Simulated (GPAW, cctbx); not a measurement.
# SrLi2PbS4: deformation density and structure factors from DFT

Question: by how much does bonding change the X-ray structure factors of SrLi2PbS4, how firmly does DFT give the change, and what does a routine refinement make of it?

The cell comes from substitution in a known structure type and wasn't matched to any measured phase. All numbers below are calculated.

## Step 1: Relax the structure

The density hangs on the geometry, so cell and atoms are relaxed first, with the symmetry held. The cutoff is set higher than for the density because stress converges slowly with plane waves.

Settings: GPAW 26.7.0, PBE, 670 eV, 3×3×3 k-points, Fermi–Dirac width 0.05 eV, BFGS to 0.03 eV/Å.

```text
cell
1.0
     3.455500000    3.455500000   -3.963000000
    -3.455500000    3.455500000    3.963000000
     3.455500000   -3.455500000    3.963000000
Pb Sr S Li
1 1 4 2
Direct
0.000000000 0.000000000 0.000000000
0.000000000 0.500000000 0.500000000
0.000000000 0.374500000 0.961900000
0.587400000 0.625500000 0.625500000
0.000000000 0.961900000 0.374500000
0.412600000 0.038100000 0.038100000
0.500000000 0.750000000 0.250000000
0.500000000 0.250000000 0.750000000
```

```console
$ OMP_NUM_THREADS=1 mpirun -n 4 gpaw python run.py > gpaw.log
```

```text
BFGS:    0      -34.111013        1.194046
BFGS:    1      -34.186957        0.949771
BFGS:    2      -34.338053        0.203138
BFGS:    3      -34.347189        0.228387
...
BFGS:   18      -34.390264        0.043212
BFGS:   19      -34.391376        0.034801
BFGS:   20      -34.392071        0.013504
cell  6.3006 6.3006 6.3006  98.86 115.02 115.02
volume 187.722 A^3, largest force 0.013 eV/A, largest stress 0.04 GPa
```

After 20 steps the volume has changed by -0.8 % and the energy by -0.281 eV; the largest stress left is 0.04 GPa. It took 3.2 min on 4 cores of Arm Neoverse V1 (shared host), peak memory 1.4 GiB.

Relaxed structure: I-42m (no. 121), a = 6.7684 Å, b = 6.7684 Å, c = 8.1956 Å, α = 90.00°, β = 90.00°, γ = 90.00°.

| atom | mult. | x | y | z |
| --- | --- | --- | --- | --- |
| Pb1 | 2 | 0 | 0 | 0 |
| Sr1 | 2 | 0 | 0 | 1/2 |
| S1 | 8 | 0.2856 | 0.2856 | 0.6772 |
| Li1 | 4 | 0 | 1/2 | 3/4 |

## Step 2: Density and charge transfer

X-rays see the whole electron density, so the PAW density is rebuilt with its core regions. Subtracting spherical free atoms from the same code cancels the cores and leaves the deformation density Δρ, the part due to bonding.

Settings: PBE, 550 eV, 4×4×4 k-points, Fermi–Dirac width 0.05 eV; primitive cell of 8 atoms.

```console
$ OMP_NUM_THREADS=1 mpirun -n 4 gpaw python run.py > gpaw.log
```

```text
|iter:   1|       0s |  -35.869145 | +0.04 |       |
|iter:   2|       2s |  -35.543663 | -1.69 | -1.04 |
|iter:   3|       3s |  -34.360080 | -1.21 | -1.08 |
...
|iter:   7|      11s |  -34.382053c| -5.62 | -3.28 |
|iter:   8|      12s |  -34.382059c| -6.47 | -3.78 |
|iter:   9|      14s |  -34.382060c| -7.51c| -4.57c|
```

```text
grid (70, 70, 70)  electrons 190.000  moved by bonding 1.832 e
deformation density beyond 0.5 A of the nuclei: max 0.133, min -0.105 e/A^3
atom        x       y       z   Voronoi charge  moment
Pb1    0.0000  0.0000  0.0000      0.464       0.00
Sr2    0.0000  0.5000  0.5000      0.303       0.00
S 3    0.5712  0.9628  0.9628     -0.258       0.00
S 4    0.0000  0.6084  0.0372     -0.258       0.00
S 5    0.4288  0.3916  0.3916     -0.258       0.00
S 6    0.0000  0.0372  0.6084     -0.258       0.00
Li7    0.5000  0.2500  0.7500      0.133       0.00
Li8    0.5000  0.7500  0.2500      0.133       0.00
mean inner potential of superposed free atoms 13.499 V
total magnetic moment 0.000 muB
```

Deformation density in a plane through the shortest contact of the S atom at the origin, in 0.01 e/Å³ (clipped at ±99); x from -1.6 to 4.1 Å, y from 2.4 down to -2.4 Å:

```text
 -1  -1  -1  -1  -2  -2  -3  -3  -2  -2  -1  -1  -1  -1  -2  -2
 -1  -1  -1  -1  -2  -2  -2  -2  -2  -1  -1  -1  -1  -1  -2  -2
  0  -1  -1  -1  -1  -1  -1  -2  -1  -1  -1   0  -1  -1  -2  -2
  1   1   2   1   0  -1  -1  -1  -1  -1  -1  -1  -1  -1  -2  -2
  1   3   6   4  -2  -3   0   1   0  -1  -1  -1  -1  -1  -1  -1
  1   5   9   7   .  -5   4   5   2   0   0   .  -1  -1  -1   0
  1   4   6  -1   .   .   9   8   4   1   .   .   1   0   2   2
  0   2   2  -5   .  -4   6   6   3   0   0   .   1   2   4   4
 -1   1   3   3   0   1   3   2   1  -1  -2  -1   0   2   5   4
 -2  -1   2   5   5   3   1   0  -1  -2  -2  -2  -1   2   4   4
 -2  -3  -3  -1   0   0  -1  -1  -1  -2  -2  -2  -1   1   3   5
  0  -3  -5  -4  -4  -3  -2  -1  -1  -1  -2  -2  -2  -1   1   4
  2  -3  -5  -5  -3  -2   0   0   0  -1  -1  -2  -2  -2  -1   1
```

Atoms in or within 0.15 Å of the plane: S (0.0, 0.0), Li (2.5, 0.0) Å. Dots mark points within about 0.45 Å of a nucleus; large values next to them are atomic features.

S gains most (-0.26 e) and Pb loses most (+0.46 e); S is the most electronegative element, but the order of the others doesn't follow electronegativity. Such charges fall far short of formal ones, since overlapping free atoms already put density on their neighbours. Along the shortest contact from the S atom at the map's origin, S–Li at 2.49 Å, Δρ is +0.06 e/Å³ at the midpoint and highest, +0.09, 0.81 Å from S (points within 0.5 Å of a nucleus left out): little sits at the middle, as in a polar contact, whose build-up shifts to the more electronegative atom. At the midpoints of other shortest contacts it is +0.08 (Pb–S, 2.51 Å) and +0.02 (Sr–S, 3.10 Å) e/Å³. Point values carry grid noise of about 0.01 e/Å³. The run needed 9 iterations, 24 s.

## Step 3: From the density to structure factors

The Fourier components of Δρ, added to those of the free atoms, give the static X-ray structure factors; the Mott–Bethe relation turns them into the Fourier components V of the potential that fast electrons feel.

```text
static structure factors of the conventional cell: F in electrons, V (Mott-Bethe) in volts
   h  k  l      d  |F| table  |F| free   |F| DFT   change   |V| free  |V| DFT  change %
   1  0  1  5.2188    97.736    97.430    97.238   -0.192     1.034    1.098      6.2
   1  1  0  4.7860   219.831   219.838   219.455   -0.383     4.045    4.152      2.6
   0  0  2  4.0978   144.636   144.606   142.818   -1.788     1.086    1.453     33.7
   2  0  0  3.3842   128.567   128.419   127.019   -1.400     1.144    1.340     17.1
   1  1  2  3.1127   225.839   225.788   226.586    0.798     4.903    4.780     -2.5
   2  1  1  2.8394    80.899    80.848    80.973    0.126     1.318    1.259     -4.4
   2  0  2  2.6094   243.998   244.011   244.032    0.021     4.521    4.520     -0.0
   1  0  3  2.5333    59.815    59.751    59.634   -0.116     0.032    0.041     28.5
   2  2  0  2.3930   274.435   274.457   274.512    0.055     5.703    5.699     -0.1
   3  0  1  2.1752    54.021    53.966    54.211    0.245     0.064    0.079     22.0
   3  1  0  2.1404   172.768   172.704   173.090    0.385     2.105    2.083     -1.0
   2  2  2  2.0664   142.610   142.501   143.015    0.514     1.230    1.207     -1.9
   0  0  4  2.0489   174.248   174.122   174.125    0.003     2.315    2.315     -0.0
   2  1  3  2.0280    91.482    91.504    91.412   -0.092     1.115    1.118      0.3
```

The largest X-ray change is -1.79 e on 002, 1.2 % of |F|. For electrons V goes as (Z − F)/g², so a change of F counts against Z − F, which is small at low angle and wherever the atoms' terms cancel: |V| of 002 moves by +33.7 % (1.09 to 1.45 V) against -1.2 % in |F|. The tabulated Hartree–Fock atoms differ from the free DFT atoms by up to 0.31 e, so the choice of reference atom matters too.

## Step 4: Which functional?

The same geometry is run with other functionals, to see whether the bonding signal is larger than the spread between approximations. Free atoms are LDA for LDA and PBE otherwise; meta-GGAs and hybrids keep PBE cores. Any other changed setting is in the row's label.

```csv
run,ΔF 002 (e),ΔF 200 (e),ΔF 112 (e),q(S) (e),moved (e),time
PBE,-1.788,-1.400,+0.798,-0.258,1.832,24 s
LDA,-1.720,-1.255,+0.741,-0.235,1.719,23 s
r2SCAN,-1.821,-1.502,+0.766,-0.285,1.974,63 s
```

At the base's settings ΔF(002) spans -1.821 to -1.720 e, a spread of 6 % of the PBE value; over the three listed reflections the spread is at most 18 %, so sign and size hold across the functionals. Times are from shared hosts.

## Step 5: What a spherical-atom refinement makes of it

Routine crystallography fits spherical atoms. To see the bias, intensities are simulated from tabulated atoms plus the DFT change ΔF, so that bonding alone can misfit (12304 reflections of the full sphere, merged to the counts below, to 0.4 Å, 1 % proportional noise plus counting noise, assumed isotropic U as listed, Δρ smeared by the mean U) and refined with cctbx over different ranges.

| range | data | R1 | GooF | U Pb1 (true 0.0051) | U Sr1 (true 0.0069) | U S1 (true 0.0093) | U Li1 (true 0.0132) | largest shift (Å) | Δρ max, min (e/Å³) |
| --- | --- | --- | --- | --- | --- | --- | --- | --- | --- |
| all data | 1640 | 0.0038 | 0.96 | 0.0051 | 0.0069 | 0.0093 | 0.0136 | 0.0006 | 0.29, -0.45 |
| low resolution, d > 0.84 | 192 | 0.0026 | 1.04 | 0.0051 | 0.0070 | 0.0094 | 0.0127 | 0.0010 | 0.10, -0.13 |
| high order, d < 0.75 | 1379 | 0.0042 | 0.95 | 0.0051 | 0.0069 | 0.0093 | 0.0138 | 0.0006 | 0.23, -0.40 |
| occupancies free, d > 0.7 | 318 | 0.0027 | 1.00 | 0.0051 | 0.0068 | 0.0093 | 0.0128 | 0.0005 | 0.17, -0.13 |

With all data GooF is 0.96, so at this noise the bonding hardly shows; the top residual peak lies 0.57 Å from Pb and 2.24 Å from S. No U is off by more than 3 s.u. at low resolution. With Pb1 held at 1 and the scale free, the other occupancies refine to Sr1 0.997(0.001), S1 0.999(0.002) and Li1 0.992(0.016), on sites that are all full: they absorb part of the misfit, and only ratios to the fixed site mean anything.

## Step 6: Answer

Bonding moves 1.83 e in the primitive cell of SrLi2PbS4 and changes the structure factors of the conventional cell in the table above by at most 1.79 e (002, 1.2 %). The shortest bond, S–Li, has Δρ = +0.06 e/Å³ at its midpoint, low for a shared bond; with the charge transfer this is a polar contact. At the base's settings ΔF(002) spans -1.821 to -1.720 e, a spread of 6 % of the PBE value; over the three listed reflections the spread is at most 18 %, so sign and size hold across the functionals. With all data GooF is 0.96, so at this noise the bonding hardly shows. Limits: static density, frozen cores, no spin–orbit coupling.

[Outputs are excerpts: Python notices, other lines and further rows are left out; steps that failed or that the build refused (PBEsol, TPSS) are not shown.]

[Logs are printed without paths, hosts, clocks, repeated set-up lines and the standing remarks that a program may print on its own settings, such as how far it seeks lower states.]
